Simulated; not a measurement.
## Converging the smearing width for zinc-blende AlN, displaced supercell in a Python loop

Aim: find how far the smearing width can be loosened while the forces stay near those of the strictest setting.

Main program and level: unnamed code; Kohn-Sham DFT, LDA, PAW set soft_1, plane waves.

**1. Set-up**

The cell holds 64 atoms: 32 Al and 32 N. Its edges and angles: a = 8.761 Å, b = 8.761 Å, c = 8.760 Å, α = 90.0°, β = 90.0°, γ = 88.3°. Zinc-blende AlN (a = 4.38 A), 2 x 2 x 2 conventional cells, xy shear strain +3 %; every coordinate displaced by a Gaussian of 0.03 A.

**2. Running it**

ASE makes the structure inside the script; the seeds are typed, so the same atoms come back each time. The cell is 8.7 Å or more across in its periodic directions, and the Γ point alone is taken as a first sampling. That is coarse for a crystal this narrow. The PAW files are read from a folder beside the script (unnamed code's set soft_1), and the density starts from superposed atoms. These files were made with PBE and serve the other functionals as an approximation. No cutoff is typed, so the potentials' recommended one is used (420 eV). The narrowest smearing is the reference; the free energy moves with the width through its entropy term.

Input file scan.py:

```python
import time
import warnings
import numpy as np
from ase.build import bulk
import dft as az

warnings.simplefilter("ignore", az.DeckWarning)
u = bulk('AlN', 'zincblende', a=4.38, cubic=True)
atoms = u.repeat([2, 2, 2])
atoms.set_cell(atoms.cell[:] @ (np.eye(3) + np.array([[0, 0.015, 0], [0.015, 0, 0], [0, 0, 0]])), scale_atoms=True)
atoms.rattle(0.03, seed=50001)
atoms.wrap()
print(f"{len(atoms)} atoms ({atoms.get_chemical_formula()}), volume {atoms.get_volume():.1f} A^3")

base = (
    az.Crystal.from_ase(atoms)
    .calculation()
    .functional("lda")
    .pseudopotentials("paw", paw={"folder": "./paw"}, xc_functional="pbe")
    .kpoints(1, 1, 1)
    .forces()
    .band_table()
    .stress()
)

def gap_of(report):
    e = np.concatenate(report["eigenvalues_ev"]); f = np.concatenate(report["occupations"])
    f = f / f.max()  # a half-filled level counts on both sides, so the gap is then zero
    return e[f > 0.3].max(), e[f < 0.7].min()

rows = []
for width in [0.5, 0.3, 0.2, 0.1, 0.05, 0.02]:
    start = time.time()
    try:
        r = base.occupations("fermi_dirac", width=width).run(threads=4).report
    except az.DftError as error:
        print(width, 'failed:', str(error)[:110])
        continue
    homo, lumo = gap_of(r)
    rows.append((width, r['free_energy_ev'] / len(atoms), np.array(r['forces_ev_ang']), max(lumo - homo, 0), np.trace(r['stress_gpa']) / 3, r['n_iterations'], time.time() - start))
    print(width, f"F = {r['free_energy_ev']:.4f} eV, {r['n_iterations']} iterations, {time.time() - start:.0f} s", flush=True)

ref = rows[-1]
scale = np.sqrt(np.mean(ref[2] ** 2))
print(f"r.m.s. force of the reference: {scale:.3f} eV/A")
print("   width  dE (meV/atom)  dF rms (meV/A)  dF (%)  gap (eV)  P (GPa)  iter  time (s)")
for name, e, f, gap, p, n, t in rows:
    df = np.sqrt(np.mean((f - ref[2]) ** 2))
    print(f"{str(name):>8s} {1000 * (e - ref[1]):14.2f} {1000 * df:15.2f} {100 * df / scale:7.2f} {gap:9.3f} {p:8.2f} {n:5d} {t:9.1f}")
```

On the command line:

```sh
$ python scan.py
```

The program printed:

```text
64 atoms (Al32N32), volume 672.1 A^3
0.5 F = -28470.9390 eV, 8 iterations, 3 s
0.3 F = -28470.4432 eV, 8 iterations, 3 s
0.2 F = -28470.4137 eV, 8 iterations, 3 s
0.1 F = -28470.4124 eV, 9 iterations, 2 s
0.05 F = -28470.4124 eV, 9 iterations, 2 s
0.02 F = -28470.4124 eV, 9 iterations, 2 s
r.m.s. force of the reference: 0.741 eV/A
   width  dE (meV/atom)  dF rms (meV/A)  dF (%)  gap (eV)  P (GPa)  iter  time (s)
     0.5          -8.23           26.22    3.54     3.023    -4.22     8       3.2
     0.3          -0.48            3.39    0.46     2.991    -4.36     8       3.1
     0.2          -0.02            0.24    0.03     2.987    -4.37     8       2.9
     0.1          -0.00            0.00    0.00     2.987    -4.37     9       2.3
    0.05          -0.00            0.00    0.00     2.987    -4.37     9       2.3
    0.02           0.00            0.00    0.00     2.987    -4.37     9       2.3
```

Run time: 17 s. Hardware: 4 threads of AMD EPYC 7B13 (Zen 3), shared host; peak memory 0.85 GiB; 55 s of CPU time.

**3. Results**

```json
{
 "reference run": "0.02, 2.3 s",
 "r.m.s. force component of the reference": "0.741 eV/Å",
 "largest r.m.s. force difference": "26.2 meV/Å (0.5)",
 "smallest r.m.s. force difference": "0.00217 meV/Å (0.05)",
 "energy differences": "-8.23 to 0 meV/atom",
 "pressure": "-4.37 GPa (0.1) to -4.22 GPa (0.5)"
}
```

Widths up to 0.3 eV keep the forces within 1 % of those at the narrowest. That holds here because a gap keeps the occupations nearly whole; it need not in a metal. The k-sampling is coarse for a crystal this narrow and wasn't tested: pressures can be off by a GPa or more, gaps can be off by tenths of an eV or more and small forces by their own size; differences on the same mesh are the more reliable part, a hybrid's apart.

[Logs are printed without paths, hosts, clocks, repeated set-up lines and the standing remarks that a program may print on its own settings, such as how far it seeks lower states.]

[Hosts, paths, dates, database ids (printed as entryN), source tags and the programs' standing remarks are cut or masked in the printed files.]

[Scripts of this kind were picked in part by their result: those with far moves, changed bonds, near-zero gaps or large misses at database cells are mostly left out.]
